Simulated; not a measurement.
## Zr(0001) / 5.0 Å vacuum / Zr(0001): how fine must the k-mesh be?

A convergence test of the meshes for Zr(0001) / 5.0 Å vacuum / Zr(0001).

Method: plane-wave DFT, PBE, PAW files; density and current solved under bias between two reservoirs (Landauer), atoms on ideal sites; PAW set soft_1.

### Step 1. The starting structure

The cell holds 20 atoms: 20 Zr. Its edges and angles: a = 3.232 Å, b = 3.232 Å, c = 65.323 Å, α = 90.0°, β = 90.0°, γ = 120.0°. It derives from Zr. Regions: left lead, 10 atoms (10 Zr); right lead, 10 atoms (10 Zr). Vacuum lies along c.

### Step 2. Transmission mesh of span 12 Å

This rung takes 4×4 points for the density and 6×6 for the transmission; the ladder names a rung by the width, 12 Å, that the transmission's count times the spacing of lattice rows has to reach. The coarsest rung comes first, to see how wrong a quick look can be.

input.yaml reads:

```yaml
crystal:
  lattice:
    - [3.232, 0.0, 0.0]
    - [-1.616, 2.798994105, 0.0]
    - [0.0, 0.0, 65.323]
  atoms:
    - { symbol: Zr, position: [0.3333333333, 0.6666666667, 0.1071598059] }
    - { symbol: Zr, position: [0.6666666667, 0.3333333333, 0.1465563431] }
    - { symbol: Zr, position: [0.3333333333, 0.6666666667, 0.1859528803] }
    - { symbol: Zr, position: [0.6666666667, 0.3333333333, 0.2253494175] }
    - { symbol: Zr, position: [0.3333333333, 0.6666666667, 0.2647459547] }
    - { symbol: Zr, position: [0.6666666667, 0.3333333333, 0.3041424919] }
    - { symbol: Zr, position: [0.3333333333, 0.6666666667, 0.3435390291] }
    - { symbol: Zr, position: [0.6666666667, 0.3333333333, 0.3829355663] }
    - { symbol: Zr, position: [0.3333333333, 0.6666666667, 0.4223321035] }
    - { symbol: Zr, position: [0.6666666667, 0.3333333333, 0.4617286408] }
    - { symbol: Zr, position: [0.6666666667, 0.3333333333, 0.5382713592] }
    - { symbol: Zr, position: [0.3333333333, 0.6666666667, 0.5776678965] }
    - { symbol: Zr, position: [0.6666666667, 0.3333333333, 0.6170644337] }
    - { symbol: Zr, position: [0.3333333333, 0.6666666667, 0.6564609709] }
    - { symbol: Zr, position: [0.6666666667, 0.3333333333, 0.6958575081] }
    - { symbol: Zr, position: [0.3333333333, 0.6666666667, 0.7352540453] }
    - { symbol: Zr, position: [0.6666666667, 0.3333333333, 0.7746505825] }
    - { symbol: Zr, position: [0.3333333333, 0.6666666667, 0.8140471197] }
    - { symbol: Zr, position: [0.6666666667, 0.3333333333, 0.8534436569] }
    - { symbol: Zr, position: [0.3333333333, 0.6666666667, 0.8928401941] }
kpoints:
  mp_grid: { grid: [4, 4, 1] }
hamiltonian:
  xc: pbe
  pseudopotentials: { kind: paw, paw: { folder: soft_1 } }
scf:
  occupations: { method: fermi_dirac, width: 0.1 }
  max_iter: 80
output:
  current_voltage:
    leads: [[4, 6], [14, 16]]
    bias: [0.5]
    kmesh: [6, 6]
    de: 0.036
    electrode_ends: [9, 10]
  write_potential: true
  write_density: true
  volumetric_format: npy
```

Run with:

```bash
$ dft run input.yaml --threads 4 --pin off --max-ram 15360MiB --backend cpu --events-out ev --progress --plain --runs-dir out
```

Numbers of over 12 decimals in the logs are rounded to 6 here.

The log of the run:

```text
Engine: dft, aarch64-unknown-linux-gnu
Pseudopotentials: kind: paw
Pseudopotential: Zr, paw, valence charge 12, recommended cutoff 420 eV (normal), soft_1/Zr.paw
Functional definition: PBE
  parameter kappa = 0.804
  parameter beta = 0.066725
  exchange = pbe_x(kappa = kappa, mu = beta*pi^2/3)
  correlation = pbe_c(beta = beta)
Crystal: 20 atoms, lattice volume = 590.935 Å³
Basis set: ecut = 420 eV, 11763 PW (Γ)
Bands: 144, of which v1, the nominal top of the filled ones, is band 120 counted from 1 (119 counted from 0)
Symmetry: 12 space group operations
Space group: P-6m2 (ITA 187), of the structure as read, at distance tolerance 8.4e-5 Å
k-points: 4 of 16 (time reversal used)
Non-local potential: Zr, projectors of the file, l = 0: 3, l = 1: 2, l = 2: 2, l = 3: 1
PAW form: soft (Blöchl's): semilocal exchange-correlation on the pseudo side does not see the compensation charge
PAW one-centre angular grid: Zr, 590 points (default); XC on 64 Gauss nodes
Initial density: superposition of atomic densities (neutral atoms: chi_scale 0, normalization atom)
Initial wavefunctions: pseudopotential atomic-orbital guess
Functional: x = pbe(κ = 0.804, μ = 0.219515), c = pbe(β = 0.066725)
SCF iter   1: F=—  HF=-83681.277719 eV  |F-HF|=—  |Δ(HF+E_count)|=         —  Δρ=3.62e-2  dr2=2.98e2  ethr=3.10e-3  ⟨swp⟩=14.5  Hψ=2781  notcnv=0
preconditioner: auto → LDOS  [metal: Δε(μ)=0.050 eV  Ē_g=2.640 eV  σ=0.100 eV  W_gap=0.12  n_scr=138 (ndim 8)  ℏωp=13.7 eV  f_vac=0.158  D(μ)=24.48/eV (n_scr^D=254)  β→1.0]
SCF iter   2: F=—  HF=-83692.079561 eV  |F-HF|=—  |Δ(HF+E_count)|=    1.08e1  Δρ=5.86e-2  dr2=1.74e3  ethr=3.10e-3  ⟨swp⟩=13.0  Hψ=4346  notcnv=0  defer=1  recentre
SCF iter   3: F=—  HF=-83675.777462 eV  |F-HF|=—  |Δ(HF+E_count)|=    1.63e1  Δρ=2.14e-2  dr2=1.21e2  ethr=3.10e-3  ⟨swp⟩=12.0  Hψ=3562  notcnv=0  defer=1
SCF iter   4: F=—  HF=-83674.252110 eV  |F-HF|=—  |Δ(HF+E_count)|=    1.53e0  Δρ=9.95e-3  dr2=3.56e1  ethr=3.10e-3  ⟨swp⟩=6.0  Hψ=1252  notcnv=0  defer=5
SCF iter   5: F=—  HF=-83674.123431 eV  |F-HF|=—  |Δ(HF+E_count)|=   1.29e-1  Δρ=7.42e-3  dr2=2.73e1  ethr=3.10e-3  ⟨swp⟩=1.8  Hψ=652  notcnv=0
SCF iter   6: F=—  HF=-83673.986439 eV  |F-HF|=—  |Δ(HF+E_count)|=   1.37e-1  Δρ=3.08e-3  dr2=5.52e0  ethr=3.10e-3  ⟨swp⟩=1.2  Hψ=578  notcnv=0
SCF iter   7: F=—  HF=-83673.940830 eV  |F-HF|=—  |Δ(HF+E_count)|=   4.56e-2  Δρ=1.24e-3  dr2=7.03e-1  ethr=2.30e-3  ⟨swp⟩=1.0  Hψ=576  notcnv=0
SCF iter   8: F=—  HF=-83673.921644 eV  |F-HF|=—  |Δ(HF+E_count)|=   1.92e-2  Δρ=7.36e-4  dr2=2.77e-1  ethr=2.93e-4  ⟨swp⟩=3.5  Hψ=760  notcnv=0
SCF iter   9: F=—  HF=-83673.919160 eV  |F-HF|=—  |Δ(HF+E_count)|=   2.48e-3  Δρ=3.91e-4  dr2=2.10e-2  ethr=1.15e-4  ⟨swp⟩=2.0  Hψ=702  notcnv=0
SCF iter  10: F=—  HF=-83673.918761 eV  |F-HF|=—  |Δ(HF+E_count)|=   3.99e-4  Δρ=1.05e-4  dr2=3.84e-3  ethr=8.73e-6  ⟨swp⟩=3.0  Hψ=769  notcnv=0
SCF iter  11: F=—  HF=-83673.918758 eV  |F-HF|=—  |Δ(HF+E_count)|=   3.29e-6  Δρ=3.78e-5  dr2=4.61e-4  ethr=1.60e-6  ⟨swp⟩=3.5  Hψ=799  notcnv=0
SCF iter  12: F=—  HF=-83673.918758 eV  |F-HF|=—  |Δ(HF+E_count)|=   5.35e-7  Δρ=1.34e-5  dr2=3.72e-5  ethr=1.92e-7  ⟨swp⟩=14.0  Hψ=2160  notcnv=1
SCF iter  13: F=—  HF=-83673.918307 eV  |F-HF|=—  |Δ(HF+E_count)|=   4.51e-4  Δρ=3.85e-6  dr2=2.17e-6  ethr=1.55e-8  ⟨swp⟩=9.2  Hψ=1282  notcnv=0
SCF iter  14: F=-83673.918307 eV  HF=-83673.918307 eV  |F-HF|=2.65e-8  |Δ(HF+E_count)|=   4.45e-7  Δρ=1.39e-6  dr2=4.14e-8  ethr=4.17e-11  ⟨swp⟩=35.8  Hψ=3253  notcnv=0
SCF 1 converged in 14 iterations: F = -83673.918307 eV  dr2 = 4.14e-8
  greatest PAW one-centre occupation: 0.997 electrons in one spin orbital (limit 2), on the Zr atom at site 17 (counted from 0), in its partial waves of l = 0
bias +0 V, iteration  1: dr2 2.32e-2 eV, mean Fermi level 10.1228 eV
bias +0 V, iteration  2: dr2 9.85e-4 eV, mean Fermi level 10.1226 eV
bias +0 V, iteration  3: dr2 1.14e-4 eV, mean Fermi level 10.1240 eV
bias +0 V, iteration  4: dr2 1.07e-5 eV, mean Fermi level 10.1242 eV
bias +0 V, iteration  5: dr2 5.68e-7 eV, mean Fermi level 10.1242 eV
bias +0 V, iteration  6: dr2 9.74e-8 eV, mean Fermi level 10.1242 eV
bias +0.5 V, iteration  1: dr2 4.47e2 eV, mean Fermi level 10.1019 eV
bias +0.5 V, iteration  2: dr2 2.34e0 eV, mean Fermi level 10.1260 eV
bias +0.5 V, iteration  3: dr2 1.47e-1 eV, mean Fermi level 10.1228 eV
bias +0.5 V, iteration  4: dr2 8.59e-3 eV, mean Fermi level 10.1227 eV
bias +0.5 V, iteration  5: dr2 2.66e-4 eV, mean Fermi level 10.1232 eV
bias +0.5 V, iteration  6: dr2 1.79e-4 eV, mean Fermi level 10.1233 eV
bias +0.5 V, iteration  7: dr2 1.01e-5 eV, mean Fermi level 10.1234 eV
bias +0.5 V, iteration  8: dr2 4.16e-7 eV, mean Fermi level 10.1235 eV
bias +0.5 V, iteration  9: dr2 5.91e-8 eV, mean Fermi level 10.1235 eV
transmission: 30 of 273 steps passed
transmission: 61 of 273 steps passed
[...]
transmission: 273 of 273 steps passed
WARN: The output density's exchange-correlation potential varies sharply where the density is thin. Do not read a vacuum level from v_tot or v_xc, or from such a field of the output density. On a cell that repeats whose density bears no net charge and no dipole along the vacuum's axis use v_es (v_loc + v_h of the components); under efield.dipole_correction with no amplitude use v_es + v_field, which holds any externa [...]
SCF converged after 14 iterations
Free energy (F): -83673.918307 eV
Harris-Foulkes:  -83673.918307 eV  (|F-HF|=2.65e-8)
Internal energy: -83673.118012 eV  (E = F + TS)
E sigma→0 (E₀):  -83673.518160 eV
Entropy (-TS):   -0.800295 eV (-40.015 meV/atom)
Fermi energy:    10.124906 eV
--- Per-component energies (eV) ---
  E_band       = -2849.600109
  E_kinetic    = 6302.519060
  E_local      = -173613.634214  (includes V_loc(G=0)·N_el)
  E_nonlocal   = 1501.744899
  E_hartree    = 84243.410160
  E_xc         = -3084.105132
  E_vxc        = -3642.913162  (∫ρ·V_xc dr)
  E_paw        = -59277.231361  (= ΣΔE_a)
  E_vpaw       = -1884.091161  (= ΣTr[D̂ρ^β])
  E_aug_tail   = -0.000503  (compensation charges beyond the density's cutoff)
  E_ewald      = 60254.179080
  E_smearing   = -0.800295  (= −TS)
  E_closure    = -0.000000  (closes the sum)
  Σ components = -83673.918307   (vs F -83673.918307, Δ=0.00e0)
--- Band table (eV) ---
  k-point 0: bands = [... 116 lower, 10.9003, 10.9102, 10.9102, 10.9103, 10.9103, 10.9306, 10.9842, 10.9842, ... 20 higher]
  k-point 1: bands = [... 116 lower, 9.7874, 9.8026, 9.9730, 10.1117, 10.1143, 10.2500, 10.3975, 10.4477, ... 20 higher]
  k-point 2: bands = [... 116 lower, 9.6572, 9.6780, 10.4190, 10.5288, 10.5921, 10.6934, 10.7991, 10.7993, ... 20 higher]
  k-point 3: bands = [... 116 lower, 9.6825, 9.7535, 9.7835, 9.8238, 9.8586, 9.9598, 10.1242, 10.1742, ... 20 higher]
--- Current–voltage curve ---
  leads      : [4, 6] from 7.00 to 30.16 and [14, 16] from 35.16 to 58.32 Å, reservoirs outside 21.74 and 43.58
  electrodes : end at 30.16 and 35.16 Å
  density    : 293 bands, filled at a thermal energy of 1.000e-1 eV; current at 300 K
  bias (V)   current (A)   every other point   every other energy   edges, levels   drop (V)   electrons moved   misfit (meV)   iterations
        +0      0.0000e0            0.0000e0             0.0000e0        0.0000e0     +0.000            0.00e0           71.1   6
      +0.5     1.3753e-6           1.5606e-8            1.4769e-6       2.4911e-7     +0.362          -1.13e-4          142.1   9
  At 0 V the conductance is 5.2450e-6 S, 5.7979e13 S/m².
  At 0.5 V, more electrons lie in bound states, which couple to no lead and are filled by their side, than have moved since 0 V: before a thin film that holds them the field can be low. See output.current_voltage.electrode_ends.
```

Wall time 2.9 min (4 threads of Arm Neoverse V1, shared host); peak memory 3.2 GiB; 9.5 min of CPU time.

Reading the cycles: dr2 is the Hartree energy of the density residual (eV), the measure of convergence; HF is the Harris–Foulkes estimate of the energy, which meets the free energy F at convergence.

The run finished; it serves as a test, and its numbers are not taken as the result.

### Step 3. Transmission mesh of span 25 Å

This rung takes 7×7 points for the density and 10×10 for the transmission; the ladder names a rung by the width, 25 Å, that the transmission's count times the spacing of lattice rows has to reach.

Changes to input.yaml since step 2:

```diff
@@ -27,3 +27,3 @@
 kpoints:
-  mp_grid: { grid: [4, 4, 1] }
+  mp_grid: { grid: [7, 7, 1] }
 hamiltonian:
@@ -38,3 +38,3 @@
     bias: [0.5]
-    kmesh: [6, 6]
+    kmesh: [10, 10]
     de: 0.036
```

The log of the run:

```text
[...]
Crystal: 20 atoms, lattice volume = 590.935 Å³
Basis set: ecut = 420 eV, 11763 PW (Γ)
Bands: 144, of which v1, the nominal top of the filled ones, is band 120 counted from 1 (119 counted from 0)
Symmetry: 12 space group operations
[...]
k-points: 8 of 49 (time reversal used)
[...]
SCF iter   1: F=—  HF=-83681.124058 eV  |F-HF|=—  |Δ(HF+E_count)|=         —  Δρ=3.54e-2  dr2=3.17e2  ethr=3.10e-3  ⟨swp⟩=10.6  Hψ=5124  notcnv=0
[...]
SCF iter  14: F=-83673.992800 eV  HF=-83673.992800 eV  |F-HF|=3.00e-9  |Δ(HF+E_count)|=  8.15e-10  Δρ=3.02e-7  dr2=5.19e-9  ethr=4.17e-11  ⟨swp⟩=1.9  Hψ=1268  notcnv=0
SCF 1 converged in 14 iterations: F = -83673.992800 eV  dr2 = 5.19e-9
[...]
bias +0 V, iteration  1: dr2 1.55e-1 eV, mean Fermi level 10.1933 eV
bias +0 V, iteration  2: dr2 1.39e-3 eV, mean Fermi level 10.1932 eV
bias +0 V, iteration  3: dr2 1.20e-4 eV, mean Fermi level 10.1954 eV
bias +0 V, iteration  4: dr2 7.95e-6 eV, mean Fermi level 10.1953 eV
bias +0 V, iteration  5: dr2 1.20e-6 eV, mean Fermi level 10.1953 eV
bias +0 V, iteration  6: dr2 9.07e-8 eV, mean Fermi level 10.1954 eV
bias +0.5 V, iteration  1: dr2 4.82e2 eV, mean Fermi level 10.1492 eV
bias +0.5 V, iteration  2: dr2 3.28e1 eV, mean Fermi level 10.1925 eV
bias +0.5 V, iteration  3: dr2 5.73e0 eV, mean Fermi level 10.1929 eV
bias +0.5 V, iteration  4: dr2 4.61e-2 eV, mean Fermi level 10.1952 eV
bias +0.5 V, iteration  5: dr2 6.13e-3 eV, mean Fermi level 10.1957 eV
bias +0.5 V, iteration  6: dr2 5.95e-4 eV, mean Fermi level 10.1959 eV
bias +0.5 V, iteration  7: dr2 2.05e-4 eV, mean Fermi level 10.1958 eV
bias +0.5 V, iteration  8: dr2 8.75e-6 eV, mean Fermi level 10.1959 eV
bias +0.5 V, iteration  9: dr2 2.54e-6 eV, mean Fermi level 10.1959 eV
bias +0.5 V, iteration 10: dr2 2.76e-7 eV, mean Fermi level 10.1959 eV
bias +0.5 V, iteration 11: dr2 2.11e-8 eV, mean Fermi level 10.1959 eV
transmission: 61 of 546 steps passed
transmission: 116 of 546 steps passed
[...]
transmission: 546 of 546 steps passed
[...]
SCF converged after 14 iterations
Free energy (F): -83673.992800 eV
[...]
Internal energy: -83673.083496 eV  (E = F + TS)
E sigma→0 (E₀):  -83673.538148 eV
Entropy (-TS):   -0.909304 eV (-45.465 meV/atom)
Fermi energy:    10.198350 eV
[...]
--- Band table (eV; the first three rows and the last of 8) ---
  k-point 0: bands = [... 116 lower, 10.8948, 10.9033, 10.9033, 10.9034, 10.9034, 10.9333, 10.9766, 10.9766, ... 20 higher]
  k-point 1: bands = [... 116 lower, 10.3169, 10.3452, 10.3667, 10.4675, 10.4722, 10.5360, 10.5389, 10.6714, ... 20 higher]
  k-point 2: bands = [... 116 lower, 9.7329, 9.7335, 9.9662, 10.1429, 10.1432, 10.3155, 10.4545, 10.4774, ... 20 higher]
  k-point 7: bands = [... 116 lower, 9.5338, 9.5547, 9.9484, 9.9697, 10.0472, 10.0603, 10.0603, 10.1118, ... 20 higher]
--- Current–voltage curve ---
[...]
electrodes : end at 30.16 and 35.16 Å
  density    : 280 bands, filled at a thermal energy of 1.000e-1 eV; current at 300 K
[...]
At 0 V the conductance is 1.2571e-5 S, 1.3897e14 S/m².
```

It took 5.3 min on 4 threads; peak memory 3.6 GiB; 20 min of CPU time.

The run finished; it serves as a test, and its numbers are not taken as the result.

### Step 4. Transmission mesh of span 50 Å

This rung takes 7×7 points for the density and 18×18 for the transmission; the ladder names a rung by the width, 50 Å, that the transmission's count times the spacing of lattice rows has to reach.

Changes to input.yaml since step 3:

```diff
@@ -38,3 +38,3 @@
     bias: [0.5]
-    kmesh: [10, 10]
+    kmesh: [18, 18]
     de: 0.036
```

The log of the run:

```text
[...]
Crystal: 20 atoms, lattice volume = 590.935 Å³
Basis set: ecut = 420 eV, 11763 PW (Γ)
Bands: 144, of which v1, the nominal top of the filled ones, is band 120 counted from 1 (119 counted from 0)
Symmetry: 12 space group operations
[...]
k-points: 8 of 49 (time reversal used)
[...]
SCF iter   1: F=—  HF=-83681.124058 eV  |F-HF|=—  |Δ(HF+E_count)|=         —  Δρ=3.54e-2  dr2=3.17e2  ethr=3.10e-3  ⟨swp⟩=10.6  Hψ=5124  notcnv=0
[...]
SCF iter  14: F=-83673.992800 eV  HF=-83673.992800 eV  |F-HF|=3.00e-9  |Δ(HF+E_count)|=  8.15e-10  Δρ=3.02e-7  dr2=5.19e-9  ethr=4.17e-11  ⟨swp⟩=1.9  Hψ=1268  notcnv=0
SCF 1 converged in 14 iterations: F = -83673.992800 eV  dr2 = 5.19e-9
[...]
bias +0 V, iteration  1: dr2 1.55e-1 eV, mean Fermi level 10.1933 eV
bias +0 V, iteration  2: dr2 1.39e-3 eV, mean Fermi level 10.1932 eV
bias +0 V, iteration  3: dr2 1.20e-4 eV, mean Fermi level 10.1954 eV
bias +0 V, iteration  4: dr2 7.95e-6 eV, mean Fermi level 10.1953 eV
bias +0 V, iteration  5: dr2 1.20e-6 eV, mean Fermi level 10.1953 eV
bias +0 V, iteration  6: dr2 9.07e-8 eV, mean Fermi level 10.1954 eV
bias +0.5 V, iteration  1: dr2 4.82e2 eV, mean Fermi level 10.1492 eV
bias +0.5 V, iteration  2: dr2 3.28e1 eV, mean Fermi level 10.1925 eV
bias +0.5 V, iteration  3: dr2 5.73e0 eV, mean Fermi level 10.1929 eV
bias +0.5 V, iteration  4: dr2 4.61e-2 eV, mean Fermi level 10.1952 eV
bias +0.5 V, iteration  5: dr2 6.13e-3 eV, mean Fermi level 10.1957 eV
bias +0.5 V, iteration  6: dr2 5.95e-4 eV, mean Fermi level 10.1959 eV
bias +0.5 V, iteration  7: dr2 2.05e-4 eV, mean Fermi level 10.1958 eV
bias +0.5 V, iteration  8: dr2 8.75e-6 eV, mean Fermi level 10.1959 eV
bias +0.5 V, iteration  9: dr2 2.54e-6 eV, mean Fermi level 10.1959 eV
bias +0.5 V, iteration 10: dr2 2.76e-7 eV, mean Fermi level 10.1959 eV
bias +0.5 V, iteration 11: dr2 2.11e-8 eV, mean Fermi level 10.1959 eV
transmission: 147 of 1443 steps passed
transmission: 295 of 1443 steps passed
[...]
transmission: 1443 of 1443 steps passed
[...]
SCF converged after 14 iterations
Free energy (F): -83673.992800 eV
[...]
Internal energy: -83673.083496 eV  (E = F + TS)
E sigma→0 (E₀):  -83673.538148 eV
Entropy (-TS):   -0.909304 eV (-45.465 meV/atom)
Fermi energy:    10.198350 eV
[...]
--- Band table (eV; the first three rows and the last of 8) ---
  k-point 0: bands = [... 116 lower, 10.8948, 10.9033, 10.9033, 10.9034, 10.9034, 10.9333, 10.9766, 10.9766, ... 20 higher]
  k-point 1: bands = [... 116 lower, 10.3169, 10.3452, 10.3667, 10.4675, 10.4722, 10.5360, 10.5389, 10.6714, ... 20 higher]
  k-point 2: bands = [... 116 lower, 9.7329, 9.7335, 9.9662, 10.1429, 10.1432, 10.3155, 10.4545, 10.4774, ... 20 higher]
  k-point 7: bands = [... 116 lower, 9.5338, 9.5547, 9.9484, 9.9697, 10.0472, 10.0603, 10.0603, 10.1118, ... 20 higher]
--- Current–voltage curve ---
[...]
electrodes : end at 30.16 and 35.16 Å
  density    : 280 bands, filled at a thermal energy of 1.000e-1 eV; current at 300 K
[...]
At 0 V the conductance is 1.0703e-5 S, 1.1831e14 S/m².
```

Run time: 7.5 min. Hardware: 4 threads; peak memory 3.6 GiB; 26 min of CPU time.

Numbers from this step:

| Property | Result |
| --- | --- |
| free energy | -83673.9928 eV |
| energy at zero smearing | -83673.5381 eV |
| Fermi energy | 10.20 eV |
| conductance at 0 V | 1.18e14 S/m² |
| conductance at 0 V per cell | 0.1381 G₀ |
| current at 0.5 V | 2.72e-6 A |
| voltage drop at 0.5 V | 0.3970 V |
| cell area | 9.046 Å² |
| I/V at the lowest positive bias, per cell | 0.07017 G₀ |

Cell area 9.046 Å². The current through one cell, I by bias:

| bias (V) | current through one cell, I (μA) |
| --- | --- |
| 0.000 | 0 |
| 0.500 | 2.72 |

Curves for up to five of the biases; the window between the two Fermi levels is ±V/2. Transmission per spin, zone mean against energy, zero at the mean Fermi level; read off at these points:

| energy (eV) | 0 V | 0.5 V |
| --- | --- | --- |
| -0.540 | - | 0.0340 |
| -0.504 | - | 0.0420 |
| -0.432 | - | 0.0290 |
| -0.396 | - | 0.0536 |
| -0.324 | - | 0.0597 |
| -0.288 | 0.0724 | 0.0692 |
| -0.216 | 0.0815 | 0.0462 |
| -0.180 | 0.122 | 0.0488 |
| -0.144 | 0.113 | 0.0212 |
| -0.072 | 0.107 | 0.0256 |
| -0.036 | 0.112 | 0.0263 |
| 0.000 | 0.128 | 0.0473 |
| 0.036 | 0.158 | 0.0790 |
| 0.072 | 0.198 | 0.0905 |
| 0.144 | 0.239 | 0.106 |
| 0.180 | 0.274 | 0.142 |
| 0.216 | 0.265 | 0.135 |
| 0.288 | 0.320 | 0.135 |
| 0.324 | - | 0.160 |
| 0.396 | - | 0.177 |
| 0.432 | - | 0.165 |
| 0.504 | - | 0.208 |
| 0.540 | - | 0.262 |

Table of open channels of the leads at 0 V, zone mean by energy, zero at the Fermi level:

| energy (eV) | channels left | channels right |
| --- | --- | --- |
| -0.288 | 0.417 | 0.417 |
| -0.252 | 0.343 | 0.343 |
| -0.216 | 0.491 | 0.491 |
| -0.180 | 0.519 | 0.519 |
| -0.144 | 0.5 | 0.5 |
| -0.108 | 0.5 | 0.5 |
| -0.072 | 0.611 | 0.611 |
| -0.036 | 0.611 | 0.611 |
| 0.000 | 0.753 | 0.753 |
| 0.036 | 0.796 | 0.796 |
| 0.072 | 0.830 | 0.830 |
| 0.108 | 0.981 | 0.981 |
| 0.144 | 1 | 1 |
| 0.180 | 1.11 | 1.11 |
| 0.216 | 1.04 | 1.04 |
| 0.252 | 1.28 | 1.28 |
| 0.288 | 1.31 | 1.31 |

Hartree potential energy less that at 0 V, planar mean, 0.5 V against z:

| z (Å) | Hartree potential energy less that at 0 V, planar mean, 0.5 V (eV) |
| --- | --- |
| 0.0 | -0.00204 |
| 2.5 | 0.135 |
| 5.0 | 0.251 |
| 7.5 | 0.251 |
| 10.0 | 0.250 |
| 12.5 | 0.248 |
| 15.0 | 0.242 |
| 17.5 | 0.235 |
| 20.0 | 0.222 |
| 22.5 | 0.199 |
| 25.0 | 0.183 |
| 27.5 | 0.144 |
| 30.0 | 0.120 |
| 32.5 | -0.0735 |
| 35.0 | -0.112 |
| 37.5 | -0.145 |
| 40.0 | -0.176 |
| 42.5 | -0.188 |
| 45.0 | -0.204 |
| 47.5 | -0.226 |
| 50.0 | -0.239 |
| 52.5 | -0.246 |
| 55.0 | -0.248 |
| 57.5 | -0.250 |
| 60.0 | -0.256 |
| 62.5 | -0.156 |
| 65.0 | -0.0198 |

The biased cycles converged, and the potential of a lead differs from one period to the next by at most 89 meV, more than the few hundredths of an eV wanted.

(Continued in part 2 of 2.)

[Logs are printed without paths, hosts, clocks, repeated set-up lines and the standing remarks that a program may print on its own settings, such as how far it seeks lower states.]

[Hosts, paths, dates, database ids (printed as entryN), source tags and the programs' standing remarks are cut or masked in the printed files.]
